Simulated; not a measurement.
**Gaps and forces of random alloy of the diamond Si-C (dilute carbon) line, x = 0.1094 (64 atoms) up the ladder of functionals**

What does exact exchange change in random alloy of the diamond Si-C (dilute carbon) line, x = 0.1094 (64 atoms)?

Calculated with an electronic-structure code; Kohn-Sham DFT, PBE, PAW (set soft_2), plane waves.

In doubt: the hybrid run may have settled on a false gap or state (step 3), so the values of those runs are not to be relied on.

## Step 1: The structure

The cell holds 64 atoms: 57 Si and 7 C. Its edges and angles: a = 10.520 Å, b = 10.520 Å, c = 10.520 Å, α = 90.0°, β = 90.0°, γ = 90.0°. It derives from Si (diamond Si-C (dilute carbon)) and C, repeated 2×2×2. Diamond Si-C (dilute carbon): 64 atoms, 7 of 64 Si sites given to C at random, cell and internal coordinates interpolated linearly between the end members (Vegard's rule); not relaxed, displaced by a Gaussian of 0.02 Å. Lattice constants are starting values near those of PBE.

What the set-up can't give: The host structure and its lattice constant were typed by rule, without a check against the phase diagram. Sampling is at Γ alone, for a cell whose shortest periodic width is 11 Å.

## Step 2: Plane-wave single point

This run is the reference for what follows, at a cutoff of 420 eV.

File input.yaml:

```yaml
crystal:
  lattice:
    - [10.52022, 0.0, 0.0]
    - [0.0, 10.52022, 0.0]
    - [0.0, 0.0, 10.52022]
  atoms:
    - { symbol: Si, position: [0.00309, 0.99884, 0.999] }
    - { symbol: C, position: [0.12296, 0.12665, 0.12062] }
    - { symbol: Si, position: [0.00332, 0.24855, 0.25061] }
    - { symbol: Si, position: [0.12453, 0.37778, 0.37108] }
    - { symbol: Si, position: [0.24939, 0.99927, 0.25216] }
    - { symbol: Si, position: [0.37291, 0.12467, 0.37333] }
    - { symbol: C, position: [0.25008, 0.25111, 0.99791] }
    - { symbol: C, position: [0.37718, 0.37671, 0.12596] }
    - { symbol: Si, position: [0.00171, 0.9987, 0.49977] }
    - { symbol: Si, position: [0.12322, 0.12449, 0.62601] }
    - { symbol: Si, position: [0.99869, 0.24925, 0.74869] }
    - { symbol: Si, position: [0.12339, 0.37372, 0.87498] }
    - { symbol: Si, position: [0.24788, 0.00045, 0.75316] }
    - { symbol: Si, position: [0.37641, 0.12464, 0.87331] }
    - { symbol: Si, position: [0.24858, 0.25322, 0.5001] }
    - { symbol: Si, position: [0.37379, 0.37536, 0.62899] }
    - { symbol: C, position: [0.00023, 0.50117, 0.00057] }
    - { symbol: Si, position: [0.12433, 0.62283, 0.12434] }
    - { symbol: C, position: [0.9996, 0.75112, 0.25159] }
    - { symbol: Si, position: [0.12677, 0.87554, 0.37668] }
    - { symbol: Si, position: [0.24857, 0.50238, 0.25098] }
    - { symbol: Si, position: [0.37443, 0.62593, 0.37486] }
    - { symbol: Si, position: [0.25215, 0.75289, 0.00415] }
    - { symbol: Si, position: [0.37235, 0.87225, 0.12404] }
    - { symbol: Si, position: [0.0003, 0.50167, 0.5006] }
    - { symbol: Si, position: [0.12116, 0.62442, 0.62657] }
    - { symbol: Si, position: [0.00044, 0.75145, 0.74958] }
    - { symbol: Si, position: [0.12462, 0.87535, 0.87578] }
    - { symbol: Si, position: [0.25038, 0.50023, 0.74873] }
    - { symbol: Si, position: [0.37572, 0.62523, 0.87715] }
    - { symbol: Si, position: [0.25228, 0.75035, 0.49929] }
    - { symbol: Si, position: [0.37379, 0.87581, 0.62515] }
    - { symbol: Si, position: [0.49935, 8.0e-05, 0.99882] }
    - { symbol: Si, position: [0.62633, 0.12415, 0.12733] }
    - { symbol: C, position: [0.50077, 0.25113, 0.24792] }
    - { symbol: Si, position: [0.62532, 0.37641, 0.37319] }
    - { symbol: Si, position: [0.74949, 6.0e-05, 0.24739] }
    - { symbol: Si, position: [0.8756, 0.12661, 0.37337] }
    - { symbol: Si, position: [0.75067, 0.24751, 0.99993] }
    - { symbol: Si, position: [0.87193, 0.37713, 0.12578] }
    - { symbol: Si, position: [0.49995, 0.99853, 0.50242] }
    - { symbol: Si, position: [0.62874, 0.12147, 0.62735] }
    - { symbol: Si, position: [0.50309, 0.25064, 0.74772] }
    - { symbol: Si, position: [0.62664, 0.37466, 0.87385] }
    - { symbol: Si, position: [0.74766, 0.00105, 0.75151] }
    - { symbol: Si, position: [0.87381, 0.12599, 0.87282] }
    - { symbol: Si, position: [0.75152, 0.25009, 0.49965] }
    - { symbol: Si, position: [0.87481, 0.37665, 0.62643] }
    - { symbol: Si, position: [0.50101, 0.50026, 0.00015] }
    - { symbol: Si, position: [0.62618, 0.62544, 0.1263] }
    - { symbol: Si, position: [0.49941, 0.74537, 0.25197] }
    - { symbol: Si, position: [0.62916, 0.87584, 0.37481] }
    - { symbol: Si, position: [0.74974, 0.49977, 0.25003] }
    - { symbol: Si, position: [0.87287, 0.62402, 0.3731] }
    - { symbol: Si, position: [0.75047, 0.74944, 0.00094] }
    - { symbol: Si, position: [0.87467, 0.87688, 0.12541] }
    - { symbol: Si, position: [0.50416, 0.49639, 0.49877] }
    - { symbol: Si, position: [0.62671, 0.62981, 0.62453] }
    - { symbol: Si, position: [0.50008, 0.74957, 0.75253] }
    - { symbol: Si, position: [0.62445, 0.87629, 0.87439] }
    - { symbol: C, position: [0.74758, 0.5006, 0.75096] }
    - { symbol: Si, position: [0.87746, 0.62479, 0.87383] }
    - { symbol: Si, position: [0.75107, 0.75046, 0.50053] }
    - { symbol: Si, position: [0.87486, 0.87721, 0.6257] }
kpoints:
  mp_grid: { grid: [1, 1, 1] }
hamiltonian:
  xc: pbe
scf:
  occupations: { method: gaussian, width: 0.05 }
output:
  forces: true
  stress: true
  populations: true
  dos:
    method: { smearing: { sigma: 0.08 } }
    de: 0.1
    projected: { site_lists: { C: [C], Si: [Si] } }
  eigenvalues: true
  write_density: true
  write_potential: true
  volumetric_format: npy
```

On the command line:

```console
dft run input.yaml --threads 4 --pin off --max-ram 8192MiB --backend cpu --events-out ev --progress --plain --runs-dir out
```

Numbers of over 12 decimals in the logs are rounded to 6 here.

Log:

```text
Engine: dft, x86_64-unknown-linux-gnu
Pseudopotentials: kind: paw
Pseudopotential: Si, paw, valence charge 4, recommended cutoff 420 eV (normal), Si.paw
Pseudopotential: C, paw, valence charge 4, recommended cutoff 420 eV (normal), C.paw
Functional definition: PBE
  parameter kappa = 0.804
  parameter beta = 0.066725
  exchange = pbe_x(kappa = kappa, mu = beta*pi^2/3)
  correlation = pbe_c(beta = beta)
Crystal: 64 atoms, lattice volume = 1164.326 Å³
Basis set: ecut = 420 eV, 22887 PW (Γ), exchange–correlation on 144×144×144 points (8 copies of the dense FFT grid, shifted against one another)
Bands: 192, of which v1, the nominal top of the filled ones, is band 128 counted from 1 (127 counted from 0)
Symmetry: 1 space group operations
Space group: P1 (ITA 1), of the structure as read, at distance tolerance 1.1e-4 Å
k-points: 1
Non-local potential: Si, projectors of the file, l = 0: 2, l = 1: 2, l = 2: 2
Non-local potential: C, projectors of the file, l = 0: 2, l = 1: 2, l = 2: 1
PAW form: soft (Blöchl's): semilocal exchange-correlation on the pseudo side does not see the compensation charge
PAW one-centre angular grid: Si, 110 points (default); XC on 64 Gauss nodes
PAW one-centre angular grid: C, 110 points (default); XC on 64 Gauss nodes
Initial density: superposition of atomic densities (neutral atoms: chi_scale 0, normalization atom), corrected by the library's trained network
Initial wavefunctions: pseudopotential atomic-orbital guess
Functional: x = pbe(κ = 0.804, μ = 0.219515), c = pbe(β = 0.066725)
SCF iter   1: F=—  HF=-37964.889869 eV  |F-HF|=—  |Δ(HF+E_count)|=         —  Δρ=3.90e-3  dr2=3.30e-1  ethr=1.77e-3  ⟨swp⟩=7.0  Hψ=979  notcnv=0  defer=25
preconditioner: auto → Resta (q_TF=auto, 2.120 Å⁻¹)  ε∞=5.6  [insulator: Δε(μ)=0.237 eV  Ē_g=8.097 eV  σ=0.050 eV  W_gap=1.00  n_scr=178 (ndim 8)  ℏωp=17.4 eV  f_vac=0.000  D(μ)=0.17/eV (n_scr^D=0)  ε∞_Penn≈5.6]
SCF iter   2: F=—  HF=-37964.835196 eV  |F-HF|=—  |Δ(HF+E_count)|=   5.47e-2  Δρ=2.28e-3  dr2=1.11e-1  ethr=1.29e-4  ⟨swp⟩=1.0  Hψ=221  notcnv=0  defer=44
SCF iter   3: F=—  HF=-37964.810531 eV  |F-HF|=—  |Δ(HF+E_count)|=   2.47e-2  Δρ=3.52e-4  dr2=1.73e-3  ethr=4.32e-5  ⟨swp⟩=3.0  Hψ=333  notcnv=0  defer=44
SCF iter   4: F=—  HF=-37964.811673 eV  |F-HF|=—  |Δ(HF+E_count)|=   1.14e-3  Δρ=1.09e-4  dr2=2.22e-4  ethr=6.76e-7  ⟨swp⟩=2.0  Hψ=220  notcnv=0  defer=44
SCF iter   5: F=—  HF=-37964.811933 eV  |F-HF|=—  |Δ(HF+E_count)|=   2.60e-4  Δρ=2.31e-5  dr2=8.05e-6  ethr=8.69e-8  ⟨swp⟩=2.0  Hψ=261  notcnv=0  defer=44
SCF iter   6: F=—  HF=-37964.813275 eV  |F-HF|=—  |Δ(HF+E_count)|=   1.34e-3  Δρ=5.31e-6  dr2=3.22e-7  ethr=3.15e-9  ⟨swp⟩=2.0  Hψ=320  notcnv=0  defer=59
SCF iter   7: F=-37964.813276 eV  HF=-37964.813276 eV  |F-HF|=2.00e-8  |Δ(HF+E_count)|=   6.44e-7  Δρ=1.08e-6  dr2=2.01e-8  ethr=3.91e-11  ⟨swp⟩=23.0  Hψ=1773  notcnv=0
SCF 1 converged in 7 iterations: F = -37964.813276 eV  dr2 = 2.01e-8
  greatest PAW one-centre occupation: 0.656 electrons in one spin orbital (limit 2), on the C atom at site 6 (counted from 0), in its partial waves of l = 0
SCF converged after 7 iterations
Free energy (F): -37964.813276 eV
Harris-Foulkes:  -37964.813276 eV  (|F-HF|=2.00e-8)
Internal energy: -37964.811723 eV  (E = F + TS)
E sigma→0 (E₀):  -37964.812500 eV
Entropy (-TS):   -0.001552 eV (-0.024 meV/atom)
Fermi energy:    6.709752 eV
--- Per-component energies (eV) ---
  E_band       = 345.692231
  E_kinetic    = 2917.027785
  E_local      = -2234.176055  (includes V_loc(G=0)·N_el)
  E_nonlocal   = 1685.992236
  E_hartree    = 621.703764
  E_xc         = -3482.649767
  E_vxc        = -3081.518922  (∫ρ·V_xc dr)
  E_paw        = -29924.356634  (= ΣΔE_a)
  E_vpaw       = -185.040005  (= ΣTr[D̂ρ^β])
  E_aug_tail   = 0.000363  (compensation charges beyond the density's cutoff)
  E_ewald      = -7548.353415
  E_smearing   = -0.001552  (= −TS)
  E_closure    = -0.000000  (closes the sum)
  Σ components = -37964.813276   (vs F -37964.813276, Δ=0.00e0)
--- Forces (eV/Å), atoms counted from 1 ---
  atom   1  Si     1.14330232     2.39573072     1.78065150
  atom   2  C      0.19203033    -0.12960735     0.28305677
  atom   3  Si     1.31973873    -1.25362707    -2.68373750
  atom   4  Si     0.12292860    -0.33638303     0.62068882
  atom   5  Si    -1.62013770     1.68166166    -2.48873229
  atom   6  Si     1.98618749     2.06006881    -1.19294999
  atom   7  C     -0.19963700    -0.03984656     0.04114796
  atom   8  C      0.02718168    -0.16771152    -0.07801625
  atom   9  Si    -0.42057554     0.23191182    -0.16723509
  atom  10  Si     0.50755092     0.09484812    -0.32702906
  atom  11  Si    -0.05148370     0.19315611     0.32098220
  atom  12  Si     0.22370492     0.37292303     3.69168698
  atom  13  Si     0.08419921     0.13058074    -0.36628334
  atom  14  Si    -1.58571836     1.95130546     1.89127101
[...]
atom  63  Si     0.45601223     0.14343709    -0.18800210
  atom  64  Si    -0.11427207    -0.03935022     0.02758830
  max |Σ_I F_I| component: 2.77e-5 eV/Å
--- Stress (GPa, compression-positive) ---
        4.879836       0.430613       0.029109
        0.430613       4.784412       0.041977
        0.029109       0.041977       4.764357
  P = ⅓ Tr σ = 4.8095 GPa (48.095 kbar)
--- Band table (eV) ---
  k-point 0: bands = ["-5.9270", "-4.8547", "-4.8374", "-4.8216", [... 176 levels ...], "10.7475", "10.8394", "10.8539", "10.8937", "10.9756", "10.9912", "11.0682", "11.1483", "11.1609", "11.2057", "11.2833", "11.2889"]
--- Löwdin populations: 64 sites ---
  site symbol       q [e]
     0     Si      3.7536
     1      C      4.4869
     2     Si      3.7661
[...]
63     Si      3.9641
  spilling = 0.009701 (of n_electrons = 256.000000)
```

Wall time 7.8 s (4 threads of Intel Xeon at 2.80GHz (Skylake/Cascade Lake), shared host); peak memory 1.1 GiB; 25 s of CPU time.

The column dr2 measures how far the density is from self-consistency, as an energy; F and HF (Harris–Foulkes) agree once it is small.

The run gave:

```yaml
free_energy: -37964.8133 eV
free_energy_per_atom: -593.2002 eV/atom
scf_cycles: 7
pressure: 4.81 GPa
r_m_s_force_component: 1.09 eV/Å
longest_force: 3.717 eV/Å
fermi_energy: 6.71 eV
spacing_of_highest_filled_and_lowest_empty_level: 0.1896 eV
spilling_of_the_projection: 0.009701
```

The r.m.s. force component of 1.1 eV/Å and the pressure of 4.8 GPa set the scale for the differences below.

## Step 3: Functional HSE06

HSE06 mixes in a quarter of exact exchange at short range, which counters self-interaction, at a higher cost.

This step: Kohn-Sham DFT, HSE06, PAW (set soft_2), plane waves.

Edit input.yaml of step 2 so:

```diff
@@ -10,3 +10,3 @@
 hamiltonian:
-  xc: pbe
+  xc: hse06
 scf:
@@ -22,4 +22 @@
   eigenvalues: true
-  write_density: true
-  write_potential: true
-  volumetric_format: npy
```

Log:

```text
Warning: output.stress: scf.convergence.dr2_threshold = 1e-7 eV (the SCF's general default) is looser than the 1.6e-9 eV advised for a printed stress (1e-10 eV for each atom of the cell: 64, of which 16 are counted). What an SCF threshold leaves in a stress goes as its square root, and in the free energy as the threshold itself, and one threshold admits the most on a small cell: [...]
Warning: output.stress: scf.exx.energy_threshold = 1e-6 eV is looser than the 1.6e-7 eV advised for a stress under a hybrid functional (1e-8 eV for each atom of the cell: 64, of which 16 are counted). Every SCF of the exchange loop can meet its threshold on dr2 while the loop round them stops early: [...]
exact exchange: scf.exx.singularity resolves to wigner_seitz, which cuts the screened interaction at the faces of the exchange supercell's Wigner-Seitz cell, so that each pair interacts once, at the shortest of its separations (the periodic images that this leaves out come, [...]
[...]
Crystal: 64 atoms, lattice volume = 1164.326 Å³
Basis set: ecut = 420 eV, 22887 PW (Γ), exchange–correlation on 144×144×144 points (8 copies of the dense FFT grid, shifted against one another)
Bands: 192, of which v1, the nominal top of the filled ones, is band 128 counted from 1 (127 counted from 0)
Symmetry: 1 space group operations
[...]
k-points: 1
[...]
SCF iter   1: F=—  HF=-37964.601022 eV  |F-HF|=—  |Δ(HF+E_count)|=         —  Δρ=3.89e-3  dr2=3.17e-1  ethr=1.77e-3  ⟨swp⟩=14.0  Hψ=1161  notcnv=0
[...]
SCF iter   4: F=—  HF=-37964.536630 eV  |F-HF|=—  |Δ(HF+E_count)|=   8.20e-4  Δρ=1.86e-4  dr2=4.91e-4  ethr=1.29e-7  ⟨swp⟩=5.0  Hψ=837  notcnv=0
eigensolver tolerance schedule calibrated: the retry pair's looser diagonalisation under-reported the residual by θ = 0.33 (0.20/decade); ethr = c·dr2/N_el runs at the constant in force after the calibration composes with the one it found (an armed cap, an earlier calibration), c = 2.4e-2
SCF iter   5: F=—  HF=-37964.536745 eV  |F-HF|=—  |Δ(HF+E_count)|=   1.15e-4  Δρ=6.27e-5  dr2=1.21e-4  ethr=4.62e-8  ⟨swp⟩=4.0  Hψ=496  notcnv=0
[...]
SCF iter   7: F=-37964.536745 eV  HF=-37964.536745 eV  |F-HF|=8.77e-9  |Δ(HF+E_count)|=   4.15e-6  Δρ=9.43e-6  dr2=1.44e-6  ethr=9.44e-10  ⟨swp⟩=4.0  Hψ=486  notcnv=0
SCF 1 stopped early in 7 iterations: F = -37964.536745 eV  dr2 = 1.44e-6
[...]
the semilocal start has a gap of 0.187 eV: under exact exchange another state, often on complex orbitals, can lie lower than the one that it leads to. A single point with scf.lower_state_search: full and scf.eigensolver.gamma_real: false can look for it
[...]
Exchange kernel: α = 0.2500, screened, ω = 0.2079 Å⁻¹, Wigner–Seitz truncation, v(0) = 929.3638 eV·Å³, q-mesh 1×1×1, nearest image of the exchange supercell L = 10.52 Å, pair-density grid 50×50×50, without the augmentation charges, whose exchange is taken in its separable form (sized by the pseudopotential files, 72×72×72 at the most)
Frozen-core exchange: fock
SCF iter   1: F=—  HF=-37991.152804 eV  |F-HF|=—  |Δ(HF+E_count)|=         —  Δρ=4.19e-3  dr2=1.54e-1  ethr=5.62e-9  ⟨swp⟩=16.0  Hψ=1645  notcnv=0
[...]
SCF iter   9: F=—  HF=-37991.199592 eV  |F-HF|=—  |Δ(HF+E_count)|=   1.78e-4  Δρ=5.00e-5  dr2=6.76e-5  ethr=2.38e-9  ⟨swp⟩=5.0  Hψ=637  notcnv=0
SCF iter  10: F=-37991.199576 eV  HF=-37991.199578 eV  |F-HF|=1.62e-6  |Δ(HF+E_count)|=   1.39e-5  Δρ=9.57e-6  dr2=4.77e-6  ethr=2.38e-9  ⟨swp⟩=4.0  Hψ=459  notcnv=0
SCF 2 stopped early in 10 iterations: F = -37991.199576 eV  dr2 = 4.77e-6
  Residual-converged pass: ⟨swp⟩=3.0  Hψ=448  notcnv=0  max |occ|·‖R‖ = 5.6e-6 eV (tolerance 6.7e-6 eV)  dr2=4.76e-6  dr2_onsite=2.44e-8  max |Δocc| = 1.4e-35
[...]
hybrid outer 1: dexx = +1.340e-1 eV, tail = 1.91e-5 eV
[...]
Frozen-core exchange: fock
SCF iter   1: F=—  HF=-37991.198462 eV  |F-HF|=—  |Δ(HF+E_count)|=         —  Δρ=1.25e-5  dr2=3.25e-6  ethr=3.73e-8  ⟨swp⟩=8.0  Hψ=524  notcnv=0
[...]
SCF iter   5: F=—  HF=-37991.198462 eV  |F-HF|=—  |Δ(HF+E_count)|=   3.38e-8  Δρ=1.15e-6  dr2=2.71e-8  ethr=1.28e-11  ⟨swp⟩=4.0  Hψ=390  notcnv=0
SCF iter   6: F=-37991.198462 eV  HF=-37991.198462 eV  |F-HF|=4.00e-9  |Δ(HF+E_count)|=   3.03e-9  Δρ=6.11e-7  dr2=1.10e-8  ethr=2.07e-12  ⟨swp⟩=4.0  Hψ=398  notcnv=0
SCF 3 converged in 6 iterations: F = -37991.198462 eV  dr2 = 1.10e-8
[...]
hybrid outer 2: dexx = +5.750e-7 eV, tail = 2.23e-8 eV, Δε = 5.33e-4 eV (about 2.42e-5 eV left of the loop's levels), ΔF = 1.14e-3 eV/Å (tail 2.33e-4)
hybrid SCF converged: 2 outer / 16 inner (+7 warm-up), last move |dexx| = 5.75e-7 eV, tail = 2.23e-8 eV
Stability not checked: this state was not tested for a lower state beside it, because the functional holds exact exchange (a hybrid, or Hartree-Fock), whose exchange loop this test does not read (fock_operator; see scf.lower_state_search)
Free energy (F): -37991.198462 eV
Frozen-core exchange: fock
[...]
Internal energy: -37991.198462 eV  (E = F + TS)
E sigma→0 (E₀):  -37991.198462 eV
Fermi energy:    6.638144 eV
[...]
Σ components = -37991.198462   (vs F -37991.198462, Δ=0.00e0)
--- Forces (eV/Å), atoms counted from 1 ---
  atom   1  Si     1.22221284     2.54806612     1.91009998
  atom   2  C      0.25248496    -0.10586338     0.30497185
  atom   3  Si     1.40987572    -1.31880629    -2.87043838
  atom   4  Si     0.14786617    -0.38816565     0.65956990
[...]
atom  64  Si    -0.10727320    -0.08050907     0.02344830
  max |Σ_I F_I| component: 6.52e-5 eV/Å
--- Stress (GPa, compression-positive) ---
        3.026679       0.455638       0.053330
        0.455638       2.916382       0.019760
        0.053330       0.019760       2.923819
  P = ⅓ Tr σ = 2.9556 GPa (29.556 kbar)
--- Band table (eV) ---
[...]
--- Löwdin populations: 64 sites ---
  site symbol       q [e]
     0     Si      3.7465
     1      C      4.5076
     2     Si      3.7529
[...]
63     Si      3.9600
  spilling = 0.010122 (of n_electrons = 256.000000)
```

Wall time 95 s (4 threads); peak memory 2.3 GiB; 5.7 min of CPU time.

The program notes that the gap was narrow in the semilocal warm-up, the exchange threshold is loose for the stress and the SCF threshold is loose for the stress.

Forces differ from the reference by 79 meV/Å r.m.s., 7.2 % of their size; the pressure by -1.9 GPa and the gap by +0.61 eV. It took 95 s and 23 cycles; the reference's time can't be set against it, since the two runs asked for unlike analyses.

Numbers from this run:

```
free energy                                      : -37991.1985 eV
free energy per atom                             : -593.6125 eV/atom
SCF cycles                                       : 23
pressure                                         : 2.956 GPa
r.m.s. force component                           : 1.165 eV/Å
longest force                                    : 3.97 eV/Å
Fermi energy                                     : 6.638 eV
gap (highest filled to lowest empty level) : 0.7975 eV
spilling of the projection                       : 0.01012
```

Length of the force by element:

```csv
element,coordination,atoms,mean length of the force (eV/Å),spread,least,most
C,all,7,0.279,0.117,0.115,0.475
Si,all,57,1.64,1.37,0.136,3.97
```

Löwdin charges by element (they lack the spilled electrons, 0.040 e an atom on average):

```csv
element,coordination,atoms,mean charge (e),spread,least,most
C,all,7,-0.534,0.126,-0.674,-0.363
Si,all,57,0.111,0.121,0.0115,0.450
```

States in the cell by windows of 1 eV, zero at the Fermi level; the larger projections on atomic orbitals stand beside the total:

```csv
from (eV),to (eV),total,Si p,Si s,C p
-10,-9,28.4,10.8,13.9,0.5
-9,-8,15.1,8.1,6.1,0.6
-8,-7,3.3,1.7,1.1,0.1
-7,-6,20.7,11.4,7.8,0.8
-6,-5,2.0,1.9,0.1,0.0
-5,-4,55.9,45.2,5.3,4.3
-4,-3,14.1,10.9,0.8,2.3
-3,-2,25.3,21.1,0.0,3.9
-2,-1,38.7,30.3,0.0,7.7
-1,0,6.0,4.5,0.0,1.2
0,1,10.0,4.8,2.2,0.5
1,2,18.1,9.6,5.2,0.9
2,3,17.9,9.1,4.6,1.2
3,4,39.2,20.0,4.7,3.8
4,5,30.6,13.5,2.7,4.1
```

The curve was stored every 0.100 eV, coarse against its broadening of 0.08 eV, so these counts are rough.

Between -15 and -10 eV lie 47 more states.

The levels nearest the highest filled one (over half full), pooled over k-points and spins:

```csv
level less the highest filled one (eV),occupation
-1.29,2
-1.27,2
-1.23,2
-0.0923,2
-0.0659,2
0,2
0.797,0
1.05,0
1.11,0
1.17,0
1.26,0
1.45,0
```

(Part 1 of 3 ends here.)

[Logs are printed without paths, hosts, clocks, repeated set-up lines and the standing remarks that a program may print on its own settings, such as how far it seeks lower states.]

[Hosts, paths, dates, database ids (printed as entryN), source tags and the programs' standing remarks are cut or masked in the printed files.]
